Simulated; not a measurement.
# Simulated STM of 1T-GeS2, 3 layers, AA, part 2 of 2

What would an STM show on 1T-GeS2, 3 layers, AA at several biases?

Plane-wave DFT, PBE-D3(BJ), built-in PAW (the session's first sound run).

So far. Step 2 (Relaxing the slab): The lattice constant a goes from 3.450 to 3.415 Å. Step 3 (Images and spectra): Over the biases and setpoints the corrugation runs from 0.0098 to 0.54 Å.

## (5) A changed input

This step: plane-wave DFT, PBE-D3(BJ), built-in PAW; Tersoff-Hamann images, but for the change named below.

Another changed input: it repeats the earlier run that gave the images with scf.occupations.width from 0.05 removed, scf.occupations.method from fermi_dirac to tetrahedron_uncorrected and hamiltonian.dispersion from d3bj to d3bjatm; its output block differs too.

Input file input.yaml:

```yaml
crystal:
  lattice:
    - [3.4149817376, 0.0, 0.0]
    - [-1.7074908688, 2.9574609382, 0.0]
    - [0.0, 0.0, 31.3049739697]
  atoms:
    - { symbol: S, position: [0.6666666667, 0.3333333333, 0.2715223468] }
    - { symbol: Ge, position: [0.0, 0.0, 0.3161633622] }
    - { symbol: S, position: [0.3333333333, 0.6666666667, 0.3607373731] }
    - { symbol: S, position: [0.6666666667, 0.3333333333, 0.4554441521] }
    - { symbol: Ge, position: [0.0, 0.0, 0.5] }
    - { symbol: S, position: [0.3333333333, 0.6666666667, 0.5445558479] }
    - { symbol: S, position: [0.6666666667, 0.3333333333, 0.6392626269] }
    - { symbol: Ge, position: [0.0, 0.0, 0.6838366378] }
    - { symbol: S, position: [0.3333333333, 0.6666666667, 0.7284776532] }
kpoints:
  mp_grid: { grid: [24, 24, 1] }
hamiltonian:
  xc: pbe
  dispersion: d3bjatm
scf:
  occupations: { method: tetrahedron_uncorrected }
  convergence: { dr2_threshold: 1.0e-09 }
  n_extra_bands: 16
efield:
  axis: 3
  dipole_correction: true
  ramp_position: 0.97
  ramp_width: 0.06
output:
  band_densities: [{ e_range: [-2.0, 0] }, { e_range: [0, 2.0] }]
  write_potential: true
  write_density: true
  volumetric_format: npy
```

Run with:

```
dft run input.yaml --threads 2 --pin off --max-ram 3072MiB --backend cpu --events-out ev --progress --plain --runs-dir out
```

It took 59 s on 2 threads of Arm Neoverse V2, shared host; peak memory 1.3 GiB.

This step gave:

```yaml
gap_on_the_k_mesh: 0.6750 eV
dipole_along_the_normal: -1.85e-5 e·Å
decay_constant_at_minus_2_v: 1.483 Å⁻¹
decay_constant_at_plus_2_v: 1.492 Å⁻¹
ionisation_energy_upper_face: 6.367 eV
electron_affinity_upper_face: 5.692 eV
```

Tip height over the top atom over a1 and a2. Constant current at the density 6.865e-04 e/Å^3, sample bias -2 V.

Ten even steps from '_' (2.22 Å) to '@' (2.73 Å):
```
____..::--==++++****########****++++==--::..____
__..::--==++****##############****++==--::..____
..::--==++**####%%%%%%%%%%%%####**++==--::......
::--==++**####%%%%@@@@@@%%%%####**++==--::......
--==++**####%%@@@@@@@@@@@@%%####**++==--::....::
==++**####%%@@@@@@@@@@@@@@%%####**++==--::..::--
==++**##%%@@@@@@@@@@@@@@@@%%##**++==--::::::::--
++**##%%%%@@@@@@@@@@@@@@%%%%##**++==--::::::--==
++**##%%@@@@@@@@@@@@@@@@%%##**++==--::::::::--==
**####%%@@@@@@@@@@@@@@%%####**++--::::..::::--++
**####%%@@@@@@@@@@@@%%####**++==--::....::--==++
**####%%%%@@@@@@%%%%####**++==--::......::--==++
**####%%%%%%%%%%%%####**++==--::..____..::--==++
****##############****++==--::..______..::--==++
++****########****++++==--::..________..::--==++
++++**********++++==----::..__________..::----==
==++++++++++++====--::::..____________..::::--==
==============----::::....__________....::::----
--------------::::::....................::::::--
::::::::::::::::::::::::::::::::::::::::::::::::
..............::::::::------------::::::::......
______......::::------==========------::::......
______....::----====++++++++++++====----::....__
______..::--====++++**********++++====--::..____
```
Columns: a1 from 0 to 0.958; rows upwards: a2 from 0 to 0.958.

Tip height over the top atom over a1 and a2. Constant current at the density 9.445e-05 e/Å^3, sample bias +2 V.

Ten even steps from '_' (2.37 Å) to '@' (2.60 Å):
```
::------====++++++++********++++++++====------::
------========++++++++++++++++++========--------
----====================================--------
============------::::::------==================
==========----::::....::::----==================
++++====----::....__....::----====++++++++++++++
++++++==--::..________..::--==++++++************
**++++==--::..______..::--==++++****************
**++++==::..________..::==++++**################
****++==::....__....::==++****####%%%%%%%%%%####
##**++==::::....::::==++**####%%%%%%%%%%%%%%%%##
##**++==--::::::--==++**####%%%%@@@@@@@@@@%%%%##
##**++==--------==++**####%%%%@@@@@@@@@@@@%%%%##
**++++==------==++++**##%%%%@@@@@@@@@@@@@@%%%%##
**++++========++++**##%%%%@@@@@@@@@@@@@@@@%%%%##
**++==========++**####%%@@@@@@@@@@@@@@@@@@%%####
++++========++++**##%%%%@@@@@@@@@@@@@@@@%%%%##**
++==========++****##%%%%@@@@@@@@@@@@@@%%%%##****
============++****##%%%%@@@@@@@@@@@@%%%%##****++
==------====++****##%%%%@@@@@@@@@@%%%%##****++==
--------====++****##%%%%%%%%%%%%%%%%##****++====
--------====++****####%%%%%%%%%%####****++====--
::::----====++****################****++====----
::::----====++++******######******++++====----::
```
Columns: a1 from 0 to 0.958; rows upwards: a2 from 0 to 0.958.

| quantity | this run | earlier run | difference |
| --- | --- | --- | --- |
| decay constant at -2 V (Å⁻¹) | 1.483 | 1.482 | 0.0018 |
| corrugation at -2 V, setpoint from 2.5 Å (Å) | 0.5062 | 0.5356 | -0.029 |
| decay constant at +2 V (Å⁻¹) | 1.492 | 1.365 | 0.13 |
| corrugation at +2 V, setpoint from 2.5 Å (Å) | 0.2309 | 0.1416 | 0.089 |

What moves beyond 0.01 in its unit (for the dipole 0.5 % and 5e-5 e·Å, for corrugations under 0.1 Å a tenth of their size): decay constant at +2 V (+0.127 Å⁻¹), corrugation at +2 V, setpoint from 2.5 Å (+0.0893 Å) and corrugation at -2 V, setpoint from 2.5 Å (-0.0294 Å).

## (6) Results

* filled states, sample bias -0.8 V, setpoint the mean density at 2.5 Å: corrugation 0.54 Å, highest over S
* filled states, sample bias -0.8 V, setpoint the mean density at 4 Å: corrugation 0.14 Å, highest over S
* filled states, sample bias -2 V, setpoint the mean density at 2.5 Å: corrugation 0.54 Å, highest over S
* filled states, sample bias -2 V, setpoint the mean density at 4 Å: corrugation 0.19 Å, highest over S
* filled states, sample bias -3 V, setpoint the mean density at 2.5 Å: corrugation 0.49 Å, highest over S
* filled states, sample bias -3 V, setpoint the mean density at 4 Å: corrugation 0.18 Å, highest over S
* empty states, sample bias +0.8 V, setpoint the mean density at 2.5 Å: corrugation 0.40 Å, highest 2.0 Å off the nearest upper atom (S)
* empty states, sample bias +0.8 V, setpoint the mean density at 4 Å: corrugation 0.41 Å, highest 2.0 Å off the nearest upper atom (S)
* empty states, sample bias +2 V, setpoint the mean density at 2.5 Å: corrugation 0.14 Å, highest 1.5 Å off the nearest upper atom (S)
* empty states, sample bias +2 V, setpoint the mean density at 4 Å: corrugation 0.24 Å, highest 2.0 Å off the nearest upper atom (S)
* empty states, sample bias +3 V, setpoint the mean density at 2.5 Å: corrugation 0.090 Å, highest over S
* empty states, sample bias +3 V, setpoint the mean density at 4 Å: corrugation 0.0098 Å, too flat to name a site

What this shows: The bright spots lie over S in the filled states and over a site between the upper atoms or, by bias and height, over S in the empty states, with corrugations from 0.0098 to 0.54 Å. Atoms moved by up to 1.5 Å in the relaxation, so the end structure is to be read from its coordinates and not from the name. Between 3 and 5 Å the density falls as exp(−2κz) with κ from 1.06 to 1.55 Å⁻¹, so the current drops by a factor of 8.4 to 22 per ångström. Biases count from the Fermi level of the run, which lies in the gap, so windows that don't reach a band edge give no image. The Tersoff-Hamann model takes an s-wave tip and leaves out forces between tip and sample. Images nearer than 3 Å are at the edge of what it can describe. Spin-orbit coupling is left out.

[Logs are printed without paths, hosts, clocks, repeated set-up lines and the standing remarks that a program may print on its own settings, such as how far it seeks lower states.]

[Hosts, paths, dates, database ids (printed as entryN), source tags and the programs' standing remarks are cut or masked in the printed files.]
